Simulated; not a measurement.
# Band extrema and thermoelectric coefficients of InP (6H polytype, cell built by hand)

Wanted: the gap, valleys, effective masses and constant-relaxation-time transport of InP (6H polytype, cell built by hand).

Method: DFT r2SCAN, scalar-relativistic, plane waves, PAW; PAW set soft_1.

### 1. The starting structure

The structure is hexagonal, space group P6_3mc (No. 186). Conventional cell: a = 4.150 Å, b = 4.150 Å, c = 20.331 Å, α = 90.00°, β = 90.00°, γ = 120.00°. Nearest to In lie 4 P at 2.54 Å. In has 4 P at 2.54 Å nearest. Nearest to P lie 4 In at 2.54 Å. Nearest to P lie 4 In at 2.54 Å. Farther neighbours are not listed.

### 2. A first look on a coarse mesh

A cheap first run: it tells metal from semiconductor and sets the mesh and the occupations of what follows.

The input, input.yaml:

```yaml
crystal:
  lattice:
    - [4.15, 0.0, 0.0]
    - [-2.075, 3.594005, 0.0]
    - [0.0, 0.0, 20.330765]
  atoms:
    - { symbol: In, position: [0.0, 0.0, 0.0] }
    - { symbol: In, position: [0.333333, 0.666667, 0.166667] }
    - { symbol: In, position: [0.666667, 0.333333, 0.333333] }
    - { symbol: In, position: [0.0, 0.0, 0.5] }
    - { symbol: In, position: [0.666667, 0.333333, 0.666667] }
    - { symbol: In, position: [0.333333, 0.666667, 0.833333] }
    - { symbol: P, position: [0.0, 0.0, 0.125] }
    - { symbol: P, position: [0.333333, 0.666667, 0.291667] }
    - { symbol: P, position: [0.666667, 0.333333, 0.458333] }
    - { symbol: P, position: [0.0, 0.0, 0.625] }
    - { symbol: P, position: [0.666667, 0.333333, 0.791667] }
    - { symbol: P, position: [0.333333, 0.666667, 0.958333] }
kpoints:
  mp_grid: { grid: [6, 6, 1] }
hamiltonian:
  xc: r2scan
  pseudopotentials: { kind: paw, paw: { folder: soft_1 } }
scf:
  occupations: { method: gaussian, width: 0.1 }
output:
  forces: true
  stress: true
  eigenvalues: true
```

Launch:

```bash
> dft run input.yaml --threads 4 --pin off --max-ram 10240MiB --backend cpu --events-out ev --progress --plain --runs-dir out
```

Numbers of over 12 decimals in the logs are rounded to 6 here.

The log of the run:

```text
Warning: the atoms were moved onto the symmetric positions of the space group found under crystal.symmetry.tolerance 1.0e-5 (fractional; no operation is sought that the atoms, as they stand in a round, miss by more than twice it, and no atom is moved by as much as it), and the run uses the moved positions. Before a round's move an operation carried an atom to 4.15e-6 Å from where it should land, the largest such dist [...]
Engine: dft, x86_64-unknown-linux-gnu
Pseudopotentials: kind: paw
Pseudopotential: In, paw, valence charge 13, recommended cutoff 500 eV (meta_gga), soft_1/In.paw
Pseudopotential: P, paw, valence charge 5, recommended cutoff 500 eV (meta_gga), soft_1/P.paw
Functional definition: r2SCAN
  parameter k0 = 0.174
  parameter k1 = 0.065
  parameter a1 = 4.9479
  exchange = r2scan_x(k0 = k0, k1 = k1, a1 = a1)
  correlation = r2scan_c
Crystal: 12 atoms, lattice volume = 303.236 Å³
Basis set: ecut = 500 eV, 7629 PW (Γ), exchange–correlation on 128×128×600 points (64 copies of the dense FFT grid, shifted against one another)
Bands: 66, of which v1, the nominal top of the filled ones, is band 54 counted from 1 (53 counted from 0)
Symmetry: 12 space group operations
Space group: P63mc (ITA 186), of the structure as read, at distance tolerance 6.7e-5 Å
k-points: 7 of 36
Non-local potential: In, projectors of the file, l = 0: 2, l = 1: 2, l = 2: 2, l = 3: 1
Non-local potential: P, projectors of the file, l = 0: 2, l = 1: 2, l = 2: 1
PAW form: soft (Blöchl's): semilocal exchange-correlation on the pseudo side does not see the compensation charge
PAW frozen core: In, regenerated for the run's functional (the file was generated under x = pbe(κ = 0.804, μ = 0.219515), c = pbe(β = 0.066725))
PAW frozen core: P, regenerated for the run's functional (the file was generated under x = pbe(κ = 0.804, μ = 0.219515), c = pbe(β = 0.066725))
PAW one-centre angular grid: In, 590 points (default); XC on 160 Gauss nodes
PAW one-centre angular grid: P, 302 points (default); XC on 160 Gauss nodes
Initial density: superposition of atomic densities (chi_scale 0.1, normalization cell, long waves kept (reshape's long-wave potential 0.00 eV rms))
Initial wavefunctions: pseudopotential atomic-orbital guess
Functional: x = r2scan, c = r2scan; τ floored in thin density (d = 2e-4 eV/Å³)
SCF iter   1: F=—  HF=-38231.246202 eV  |F-HF|=—  |Δ(HF+E_count)|=         —  Δρ=3.59e-2  dr2=4.98e0  dr2_τ=1.46e-1  ethr=3.10e-3  ⟨swp⟩=8.6  Hψ=2056  notcnv=0
preconditioner: auto → Resta (q_TF=auto, 2.297 Å⁻¹)  ε∞=3.6  [insulator: Δε(μ)=1.273 eV  Ē_g=13.812 eV  σ=0.100 eV  W_gap=1.00  n_scr=68 (ndim 8)  ℏωp=22.2 eV  f_vac=0.000  D(μ)=0.00/eV (n_scr^D=0)  ε∞_Penn≈3.6]
SCF iter   2: F=—  HF=-38230.646564 eV  |F-HF|=—  |Δ(HF+E_count)|=   6.00e-1  Δρ=2.02e-2  dr2=1.21e0  dr2_τ=7.74e-3  ethr=3.10e-3  ⟨swp⟩=2.1  Hψ=673  notcnv=0  defer=36
SCF iter   3: F=—  HF=-38230.717904 eV  |F-HF|=—  |Δ(HF+E_count)|=   7.13e-2  Δρ=3.97e-3  dr2=5.92e-2  dr2_τ=1.45e-3  ethr=1.12e-3  ⟨swp⟩=2.7  Hψ=598  notcnv=0  defer=15
automatic band count: iteration 3 solves 63 bands in place of 66: the levels show a gap, and the empty bands left out lie too high to hold charge; the band table lists the bands solved (type scf.n_extra_bands for more)
SCF iter   4: F=—  HF=-38230.725860 eV  |F-HF|=—  |Δ(HF+E_count)|=   7.96e-3  Δρ=8.21e-4  dr2=3.31e-3  dr2_τ=7.87e-5  ethr=5.48e-5  ⟨swp⟩=2.1  Hψ=616  notcnv=0  defer=15
SCF iter   5: F=—  HF=-38230.726548 eV  |F-HF|=—  |Δ(HF+E_count)|=   6.87e-4  Δρ=2.90e-4  dr2=2.05e-4  dr2_τ=3.41e-6  ethr=3.06e-6  ⟨swp⟩=2.1  Hψ=794  notcnv=0  defer=15
SCF iter   6: F=—  HF=-38230.726614 eV  |F-HF|=—  |Δ(HF+E_count)|=   6.68e-5  Δρ=4.01e-5  dr2=8.99e-6  dr2_τ=1.65e-7  ethr=1.90e-7  ⟨swp⟩=2.0  Hψ=778  notcnv=0  defer=15
SCF iter   7: F=—  HF=-38230.726708 eV  |F-HF|=—  |Δ(HF+E_count)|=   9.40e-5  Δρ=1.31e-5  dr2=2.33e-6  dr2_τ=3.40e-8  ethr=8.32e-9  ⟨swp⟩=3.1  Hψ=1014  notcnv=0  defer=15
SCF iter   8: F=-38230.726708 eV  HF=-38230.726708 eV  |F-HF|=3.39e-8  |Δ(HF+E_count)|=   2.89e-7  Δρ=3.67e-6  dr2=5.54e-8  dr2_τ=6.69e-10  ethr=9.26e-11  ⟨swp⟩=11.3  Hψ=2342  notcnv=0
SCF 1 converged in 8 iterations: F = -38230.726708 eV  dr2 = 5.54e-8
  greatest PAW one-centre occupation: 0.981 electrons in one spin orbital (limit 2), on the In atom at site 0 (counted from 0), in its partial waves of l = 2
SCF converged after 8 iterations
Free energy (F): -38230.726708 eV
Harris-Foulkes:  -38230.726708 eV  (|F-HF|=3.39e-8)
Internal energy: -38230.726708 eV  (E = F + TS)
E sigma→0 (E₀):  -38230.726708 eV
Fermi energy:    7.400945 eV
--- Per-component energies (eV) ---
  E_band       = -370.071865
  E_kinetic    = 1725.192943
  E_local      = -8013.536375  (includes V_loc(G=0)·N_el)
  E_nonlocal   = 2155.408379
  E_hartree    = 3222.181773
  E_xc         = -1196.670694
  E_vxc        = -957.508089  (∫ρ·V_xc dr)
  E_paw        = -28816.810714  (= ΣΔE_a)
  E_vpaw       = -1780.164796  (= ΣTr[D̂ρ^β])
  E_aug_tail   = -0.000481  (compensation charges beyond the density's cutoff)
  E_vtau       = 56.165139  (kinetic-family band-sum trace: ∫τ·v_τ [+ j·A + Jᵃ·Aᵃ] dr)
  E_ewald      = -7311.739782
  E_core_change = 5.248244  (= ΣΔE_core)
  E_smearing   = -0.000000  (= −TS)
  E_closure    = -0.000000  (closes the sum)
  Σ components = -38230.726708   (vs F -38230.726708, Δ=0.00e0)
--- Forces (eV/Å), atoms counted from 1 ---
  atom   1  In     0.00000000    -0.00000000    -0.02260055
  atom   2  In    -0.00000000     0.00000000     0.00894589
  atom   3  In    -0.00000000     0.00000000     0.00345826
  atom   4  In     0.00000000     0.00000000    -0.02260055
  atom   5  In    -0.00000000    -0.00000000     0.00894589
  atom   6  In    -0.00000000    -0.00000000     0.00345826
  atom   7  P      0.00000000    -0.00000000     0.05213226
  atom   8  P     -0.00000000    -0.00000000    -0.00564186
  atom   9  P     -0.00000000    -0.00000000    -0.03628688
  atom  10  P      0.00000000     0.00000000     0.05213226
  atom  11  P     -0.00000000     0.00000000    -0.00564186
  atom  12  P     -0.00000000     0.00000000    -0.03628688
  max |Σ_I F_I| component: 1.42e-5 eV/Å
--- Stress (GPa, compression-positive) ---
        1.334975       0.000000       0.000000
        0.000000       1.334975       0.000000
        0.000000       0.000000       1.471351
  P = ⅓ Tr σ = 1.3804 GPa (13.804 kbar)
--- Band table (eV; the first three rows and the last of 7) ---
  k-point 0: bands = [... 50 lower, 6.5180, 6.7864, 6.8165, 6.8165, 7.9794, 8.5549, 8.6831, 8.8711, ... 5 higher]
  k-point 1: bands = [... 50 lower, 6.1677, 6.1828, 6.4899, 6.5419, 9.1067, 9.5116, 9.6224, 9.7935, ... 5 higher]
  k-point 2: bands = [... 50 lower, 5.6101, 5.6176, 5.8768, 6.0311, 8.8844, 8.9349, 9.3737, 9.5491, ... 5 higher]
  k-point 6: bands = [... 50 lower, 4.6700, 5.0837, 5.1490, 5.1490, 9.7131, 9.7131, 9.7140, 10.7989, ... 5 higher]
```

Wall time 23 s (4 threads of Intel Xeon at 2.50GHz (Skylake/Cascade Lake), shared host); peak memory 1.2 GiB.

The column dr2 measures how far the density is from self-consistency, as an energy; F and HF (Harris–Foulkes) agree once it is small.

A gap read on the k-mesh alone can miss the band edges.

This step gave:

```yaml
free_energy: -38230.7267 eV
pressure: 1.380 GPa
energy_per_atom: -3185.8939 eV
volume_per_atom: 25.27 Å³/atom
vbm_k: 0, 0, 0
cbm_k: 0, 0, 0
gap_on_the_ground_state_mesh: 1.163 eV
direct_gap_on_the_ground_state_mesh: 1.163 eV
```

Force by atom:

```tsv
atom	x (eV/Å)	y (eV/Å)	z (eV/Å)	size
In1	0.0000	0.0000	-0.0226	0.0226
In2	0.0000	0.0000	0.0089	0.0089
In3	0.0000	0.0000	0.0035	0.0035
In4	0.0000	0.0000	-0.0226	0.0226
In5	0.0000	0.0000	0.0089	0.0089
In6	0.0000	0.0000	0.0035	0.0035
P7	0.0000	0.0000	0.0521	0.0521
P8	0.0000	0.0000	-0.0056	0.0056
P9	0.0000	0.0000	-0.0363	0.0363
P10	0.0000	0.0000	0.0521	0.0521
P11	0.0000	0.0000	-0.0056	0.0056
P12	0.0000	0.0000	-0.0363	0.0363
```

The cell starts compressed (1.4 GPa), and the mesh shows a gap of 1.16 eV.

### 3. Relaxation

Gaps and masses hang on the geometry, which is therefore relaxed at this level first.

input.yaml, as its differences from that of step 2:

```diff
@@ -19,3 +19,3 @@
 kpoints:
-  mp_grid: { grid: [6, 6, 1] }
+  mp_grid: { grid: [6, 6, 2] }
 hamiltonian:
@@ -24,3 +24,3 @@
 scf:
-  occupations: { method: gaussian, width: 0.1 }
+  occupations: { method: gaussian, width: 0.02 }
 output:
@@ -29 +29,10 @@
   eigenvalues: true
+  write_density: true
+  write_potential: true
+  elf: true
+  volumetric_format: npy
+relax:
+  adjacent_minimum: "off"
+  f_tol: 0.005
+  max_steps: 80
+  cell: { stress_tol: 0.05 }
```

The log of the run:

```text
[...]
Crystal: 12 atoms, lattice volume = 303.236 Å³
Basis set: ecut = 500 eV, 7629 PW (Γ), exchange–correlation on 128×128×600 points (64 copies of the dense FFT grid, shifted against one another)
Bands: 66, of which v1, the nominal top of the filled ones, is band 54 counted from 1 (53 counted from 0)
Symmetry: 12 space group operations
[...]
k-points: 14 of 72
[...]
SCF iter   1: F=—  HF=-38231.256087 eV  |F-HF|=—  |Δ(HF+E_count)|=         —  Δρ=3.59e-2  dr2=4.96e0  dr2_τ=1.45e-1  ethr=3.10e-3  ⟨swp⟩=8.9  Hψ=4174  notcnv=0
[...]
SCF iter   8: F=-38230.737686 eV  HF=-38230.737685 eV  |F-HF|=3.66e-8  |Δ(HF+E_count)|=   3.07e-7  Δρ=3.74e-6  dr2=5.70e-8  dr2_τ=6.70e-10  ethr=9.26e-11  ⟨swp⟩=19.1  Hψ=7988  notcnv=0
SCF 1 converged in 8 iterations: F = -38230.737686 eV  dr2 = 5.70e-8
[...]
relax step   1: F+E_penalty+E_count = -38230.73768552 eV  Δ(F+E_penalty+E_count) = +0.000e0 eV  max|allowed force component| = 5.415e-2 eV/Å  Δτ_max = 0.0000 Å  P = +1.393 GPa  Ω = 303.236 Å³  (8 SCF iters, dr2 threshold 1.00e-7 eV, accepted)
Crystal: 12 atoms, lattice volume = 311.394 Å³
Basis set: ecut = 500 eV, 7977 PW (Γ), exchange–correlation on 128×128×600 points (64 copies of the dense FFT grid, shifted against one another)
[...]
iter 1 solved again at ethr=3.76e-6 eV; its pass at ethr=3.10e-3 eV (dr2=4.06e-3 eV) is discarded
[...]
SCF iter   8: F=-38230.759697 eV  HF=-38230.759697 eV  |F-HF|=1.78e-7  |Δ(HF+E_count)|=   1.43e-7  Δρ=8.52e-6  dr2=3.74e-7  dr2_τ=4.09e-9  ethr=1.11e-9  ⟨swp⟩=14.2  Hψ=7292  notcnv=0
SCF 2 converged in 8 iterations: F = -38230.759697 eV  dr2 = 3.74e-7
relax step   2: F+E_penalty+E_count = -38230.75969714 eV  Δ(F+E_penalty+E_count) = -2.201e-2 eV  max|allowed force component| = 3.244e-2 eV/Å  Δτ_max = 0.0087 Å  P = -0.474 GPa  Ω = 311.394 Å³  energy of the carried Pulay correction = -4.296e-4 eV  (8 SCF iters, dr2 threshold 1.20e-6 eV, accepted)
Crystal: 12 atoms, lattice volume = 309.303 Å³
Basis set: ecut = 500 eV, 7905 PW (Γ), exchange–correlation on 128×128×600 points (64 copies of the dense FFT grid, shifted against one another)
[...]
SCF iter   6: F=-38230.763341 eV  HF=-38230.763341 eV  |F-HF|=1.09e-7  |Δ(HF+E_count)|=   1.28e-7  Δρ=8.50e-6  dr2=3.08e-7  dr2_τ=2.62e-9  ethr=6.48e-10  ⟨swp⟩=10.7  Hψ=6336  notcnv=0
SCF 3 converged in 6 iterations: F = -38230.763341 eV  dr2 = 3.08e-7
relax step   3: F+E_penalty+E_count = -38230.76334108 eV  Δ(F+E_penalty+E_count) = -3.644e-3 eV  max|allowed force component| = 4.461e-3 eV/Å  Δτ_max = 0.0049 Å  P = -0.021 GPa  Ω = 309.303 Å³  energy of the carried Pulay correction = -3.206e-4 eV  (6 SCF iters, dr2 threshold 7.00e-7 eV, accepted)
[...]
SCF iter   6: F=-38230.763668 eV  HF=-38230.763668 eV  |F-HF|=0.00e0  |Δ(HF+E_count)|=  5.82e-11  Δρ=6.18e-8  dr2=2.19e-11  dr2_τ=4.64e-13  ethr=1.00e-12  ⟨swp⟩=9.0  Hψ=4902  notcnv=0
SCF 4 converged in 6 iterations: F = -38230.763668 eV  dr2 = 2.19e-11
[...]
relax step   4: F+E_penalty+E_count = -38230.76366771 eV  Δ(F+E_penalty+E_count) = -3.266e-4 eV  max|allowed force component| = 4.457e-3 eV/Å  Δτ_max = 0.0000 Å  P = -0.021 GPa  Ω = 309.303 Å³  stress off target by 3.02e-2 GPa  SCF on the basis re-selected at this cell (its energy is not comparable with the rows above)  (6 SCF iters)
basis re-selected at this cell: Δ(F+E_penalty+E_count) = -3.266e-4 eV, ΔP = +0.001 GPa vs the last step (what re-selecting the basis moved, of the pressure what is left beyond the Pulay correction that the steps carried, after the strain that the cell walked since its last selection, with what the two solves' SCF thresholds leave and, on support functions, any second-order correction that the steps lacked; it is no m [...]
SCF converged after 6 iterations
Free energy (F): -38230.763668 eV
[...]
Internal energy: -38230.763668 eV  (E = F + TS)
E sigma→0 (E₀):  -38230.763668 eV
Fermi energy:    7.089324 eV
[...]
--- Forces (eV/Å), atoms counted from 1 ---
  atom   1  In    -0.00000000    -0.00000000     0.00438139
  atom   2  In     0.00000000     0.00000000     0.00115636
  atom   3  In    -0.00000000     0.00000000    -0.00305944
  atom   4  In     0.00000000     0.00000000     0.00438139
  atom   5  In     0.00000000    -0.00000000     0.00115636
  atom   6  In    -0.00000000    -0.00000000    -0.00305944
  atom   7  P     -0.00000000    -0.00000000     0.00011426
  atom   8  P      0.00000000    -0.00000000     0.00187051
  atom   9  P      0.00000000    -0.00000000    -0.00445613
  atom  10  P      0.00000000     0.00000000     0.00011426
  atom  11  P      0.00000000     0.00000000     0.00187051
  atom  12  P      0.00000000     0.00000000    -0.00445613
  max |Σ_I F_I| component: 1.39e-5 eV/Å
--- Stress (GPa, compression-positive) ---
       -0.030198       0.000000      -0.000000
       -0.000000      -0.030198       0.000000
       -0.000000       0.000000      -0.001152
  P = ⅓ Tr σ = -0.0205 GPa (-0.205 kbar)
--- Band table (eV; the first three rows and the last of 14) ---
  k-point 0: bands = [... 50 lower, 6.2775, 6.5353, 6.5669, 6.5669, 7.6115, 8.2620, 8.3896, 8.5670, ... 8 higher]
  k-point 1: bands = [... 50 lower, 6.4807, 6.4807, 6.4807, 6.4807, 8.2371, 8.2371, 8.3117, 8.3117, ... 8 higher]
  k-point 2: bands = [... 50 lower, 5.9402, 5.9519, 6.2487, 6.3000, 8.7688, 9.2214, 9.3374, 9.4779, ... 8 higher]
  k-point 13: bands = [... 50 lower, 4.7001, 4.7001, 4.8627, 4.8627, 9.7698, 9.7698, 9.8198, 9.8198, ... 8 higher]
--- Relaxed structure (3 steps of the walk, 3 accepted, 1 SCFs on fresh bases) ---
  F+E_penalty+E_count = -38230.76366771 eV   max|allowed force component| = 4.457e-3 eV/Å   (the final SCF, on the basis selected at the relaxed cell)
  cell:  # Å, volume = 309.3033 Å³
    - [4.176265, 0.0, 0.0]
    - [-2.088133, 3.616752, 0.0]
    - [0, 0.0, 20.477541]
  atoms:
    - { symbol: In, position: [0, 0, -4.646437190252588e-5] }
    - { symbol: In, position: [0.333333, 0.666667, 0.166772] }
    - { symbol: In, position: [0.666667, 0.333333, 0.333279] }
    - { symbol: In, position: [0, 0, 0.499954] }
    - { symbol: In, position: [0.666667, 0.333333, 0.666772] }
    - { symbol: In, position: [0.333333, 0.666667, 0.833279] }
    - { symbol: P, position: [0, 0, 0.125196] }
    - { symbol: P, position: [0.333333, 0.666667, 0.291651] }
    - { symbol: P, position: [0.666667, 0.333333, 0.458148] }
    - { symbol: P, position: [0, 0, 0.625196] }
    - { symbol: P, position: [0.666667, 0.333333, 0.791651] }
    - { symbol: P, position: [0.333333, 0.666667, 0.958148] }
```

The job ended after 2.5 min (4 threads; peak memory 1.4 GiB).

The steps of the relaxation:

```tsv
step	energy less that of the first step (eV)	largest force component (eV/Å)	pressure (GPa)	volume (Å³)
1	0.0000	0.0542	1.39	303.24
2	-0.0220	0.0324	-0.47	311.39
3	-0.0257	0.0045	-0.02	309.30
4*	-0.0260	0.0045	-0.02	309.30
```

Relaxation steps marked * repeat the geometry before them on a plane-wave basis chosen anew for their cell, so energy and pressure can jump there.

The run keeps the 12 symmetry operations that it works with, so distortions that break them were not tested.

```tsv
conventional cell, symmetrised	before	after	change
a (Å)	4.150	4.176	+0.6 %
b (Å)	4.150	4.176	+0.6 %
c (Å)	20.331	20.478	+0.7 %
volume (Å³/atom)	25.27	25.78	+2.0 %
```

Numbers from this step:

| Quantity | Value |
| --- | --- |
| free energy | -38230.7637 eV |
| pressure | -0.02052 GPa |
| energy per atom | -3185.8970 eV |
| volume per atom | 25.78 Å³/atom |
| gap on the ground-state mesh | 1.045 eV |
| direct gap on the ground-state mesh | 1.045 eV |

Valence density in the ac plane at fractional y = 0.000, with atoms of In and P within 0.2 Å of it. It is the smooth field of the valence electrons, not physical close to the nuclei.

Ten steps, logarithmic in the rise over the least value, from '_' (0.02 × 1e0 e/Å³) to '@' (6.94 × 1e0 e/Å³), each cell a mean:
```
@@%%**==--::::::::::--==##%%
::::......::::::::::....::::
__________..........________
______....::----::::..______
______..::--====----::..____
________..::::--::::..______
__________..........________
----::::::::::::::::::::----
--======--::::::::::--======
======--::....__....--======
====--::..__________..::--==
@@@@##==::........::--++%%@@
@@%%**==--::::::::::--==##%%
::::......::::::::::....::::
__________..........________
______....::----::::..______
______..::--====----::..____
________..::::--::::..______
__________..........________
----::::::::::::::::::::----
--======--::::::::::--======
======--::....__....--======
====--::..__________..::--==
@@@@##==::........::--++%%@@
```
Columns run along a (4.2 Å), rows up along c (20.5 Å). Atoms in or near the plane, at fractional coordinates: In at (0.00, 0.00), In at (0.00, 0.50), P at (0.00, 0.13), P at (0.00, 0.63).

Electrostatic potential energy in the ac plane at fractional y = 0.000, with atoms of In and P within 0.2 Å of it. With pseudopotentials it is smooth inside the atoms' cores, unlike the true potential.

Ten even steps from '0' (-30 eV) to '9' (11 eV), each cell a mean:
```
01368999998521
88999999999988
99999999999999
99999888899999
99999888889999
99999999999999
99999999999999
88999888889988
00378988898610
12489999999731
67899999999876
00258999997410
01368999998521
88999999999988
99999999999999
99999888899999
99999888889999
99999999999999
99999999999999
88999888899988
00378988898610
12489999999731
67899999999876
00258999997410
```
Columns run along a (4.2 Å; values clipped at the 3rd and 97th percentile), rows up along c (20.5 Å). Atoms in or near the plane, at fractional coordinates: In at (0.00, 0.00), In at (0.00, 0.50), P at (0.00, 0.13), P at (0.00, 0.63).

ELF in the ac plane at fractional y = 0.000, with atoms of In and P within 0.2 Å of it. It is the smooth field of the valence electrons, not physical close to the nuclei.

Ten even steps from '0' (0.01) to '9' (0.84), each cell a mean:
```
11224777763221
21224566654211
00001222211000
00012332322100
00135677764200
00014677753100
00001233211000
77653222224677
24997422359973
56986410247986
55542100013455
00222333332210
11224777763221
21224566654211
00001222211000
00012332322100
00135677764200
00014677753100
00001233211000
77653222224677
24997422359973
56886310247986
55542100013455
00222333332210
```
Columns run along a (4.2 Å), rows up along c (20.5 Å). Atoms in or near the plane, at fractional coordinates: In at (0.00, 0.00), In at (0.00, 0.50), P at (0.00, 0.13), P at (0.00, 0.63).

[end of part 1 of 3]

[Launcher and loader lines and one remark on files are left out of these logs.]

[Logs are printed without paths, hosts, clocks, repeated set-up lines and the standing remarks that a program may print on its own settings, such as how far it seeks lower states.]

[Hosts, paths, dates, database ids (printed as entryN), source tags and the programs' standing remarks are cut or masked in the printed files.]
